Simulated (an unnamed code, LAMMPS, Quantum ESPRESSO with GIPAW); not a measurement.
# Si11B4O28: predicting 11B parameters site by site

The model is an amorphous boron-doped silica of 43 atoms, Si11B4O28, relaxed by DFT.

```xyz
43
Lattice="8.9401 0.2220 -0.0978 0.2220 8.3187 -0.0975 -0.0978 -0.0975 8.1574" Properties=species:S:1:pos:R:3 pbc="T T T"
Si    7.7155    7.4618    3.4140
Si    0.8378    8.0580    1.5997
Si    2.2837    7.5134    7.0690
Si    3.7424    4.6130    0.9538
Si    2.8652    0.0889    3.5916
Si    4.6398    1.7896    1.9651
Si    1.2329    3.8400    7.1930
Si    5.2136    6.1161    7.1976
Si    6.3117    1.7048    4.7258
Si    6.1754    0.6477    7.5631
Si    4.8138    6.1231    3.3286
B     5.9826    4.4189    5.0472
B     8.6644    1.9058    8.2428
B     2.3969    1.6760    5.9212
B     0.4315    6.0704    5.5453
O     3.8635    3.1712    1.6661
O     6.7097    3.2496    5.1595
O     1.6391    7.8951    3.0014
O     3.5663    0.5892    2.1944
O     2.3068    0.8048    6.9849
O     7.4622    0.6124    4.2831
O     5.1569    4.6545    3.9686
O     2.3187    4.6230    0.1493
O     1.3064    7.0911    5.8278
O     5.0600    4.9272    0.0255
O     8.4866    6.4004    4.3959
O     6.1778    7.3542    7.6597
O     6.0427    5.4297    5.9779
O     3.8200    5.8010    2.0720
O     5.4199    1.8647    3.3831
O     0.4039    1.3302    1.3420
O     2.7085    1.3101    4.6437
O     3.9365    7.1996    4.1974
O     8.3642    7.5695    1.9084
O     5.5666    1.4913    0.6661
O     2.1713    3.0068    6.1439
O     7.7450    1.1029    7.5807
O     1.5985    7.3740    0.3273
O     3.7061    6.7299    6.9803
O     5.5819    1.0929    6.0835
O     0.0717    2.9037    7.8379
O     0.4210    4.9357    6.3097
O     6.2322    6.8772    3.0536
```

Atoms are numbered through the whole cell, in this order.

| atom | surroundings | further | mean bond (Å) | bridge angle (°) |
| --- | --- | --- | --- | --- |
| B12 | B[3] | next 3 Si | 1.378 | 133 |
| B13 | B[3] | next 3 Si | 1.375 | 138 |
| B14 | B[3] | next 3 Si | 1.370 | 139 |
| B15 | B[3] | next 3 Si | 1.374 | 143 |

**Question.** What NMR parameters does DFT with PBE give for these sites (GIPAW shieldings, PAW field gradients)?

Shifts follow from reference lines fitted to measured solids with this functional and these files. 11B: δ = (94.1 − σ) / 0.982, zero at BF3·OEt2, fitted to 4 measured sites in BN, Ca(BH4)2, CaB2Si2O8 and Na2Al2B2O7, with a scatter of 0.19 ppm (standard error over the points kept). Those crystals were relaxed in atoms and cell by the unnamed code on the PAW set used for this model (soft_1). The σ that goes into the line is σ_iso plus the shape term of a spherical sample, 6.9 ppm here. NaBH4 (an ordered model of a disordered phase, 8 ppm off the line) was left out of the boron fit.

σ_iso holds no macroscopic shape term. C_Q is for 11B.

| atom | σ_iso (ppm) | span (ppm) | δ_iso (ppm) | C_Q (MHz) | η_Q |
| --- | --- | --- | --- | --- | --- |
| B12 | 73.9 | 11.1 | 13.6 | 2.53 | 0.07 |
| B13 | 75.5 | 14.5 | 11.9 | 2.53 | 0.11 |
| B14 | 76.3 | 6.7 | 11.1 | 2.37 | 0.13 |
| B15 | 77.3 | 8.0 | 10.1 | 2.32 | 0.09 |

A cell this small, quenched at 100 K/ps, samples local units but gives no reliable shares of them. Strain and the lack of motion tend to raise the couplings of tetrahedral and modifier sites above measured ones. The response used a single k-point, (¼, ¼, ¼). In tests on three oxide cells of about 25 atoms that left errors of 1 to 3.5 ppm on Si and Al, under 1 ppm on B, Li and H and 5 to 12 ppm on O (r.m.s., against a shifted 2×2×2 mesh); other nuclei were not tested. Spans missed by up to 10 ppm on Si and Al and by tens of ppm on O, so none are given for anions. The reference line of 11B has a scatter of 0.19 ppm.

Wall times in the study that this comes from, which may hold more runs than are used here (PBE, Si11B4O28, 43 atoms), on shared hosts:

| program | run | k-mesh | cutoff | hardware | wall time |
| --- | --- | --- | --- | --- | --- |
| unnamed code | SCF and fields at the nuclei | 2×2×2 | 420 eV | 5 threads of Intel Xeon at 2.30GHz | 20 s |

Each time is that of one step. Some steps read the files of earlier runs, which need not all be listed here.

[Logs are printed without paths, hosts, clocks, repeated set-up lines and the standing remarks that a program may print on its own settings, such as how far it seeks lower states.]

[Hosts, paths, dates, database ids (printed as entryN), source tags and the programs' standing remarks are cut or masked in the printed files.]

[Where a shifted k mesh is named, it is that of the shielding runs; field gradients and relaxations by the unnamed code can have run on the unshifted mesh.]

[This study's Quantum ESPRESSO runs used a patched development version (8.0dev).]
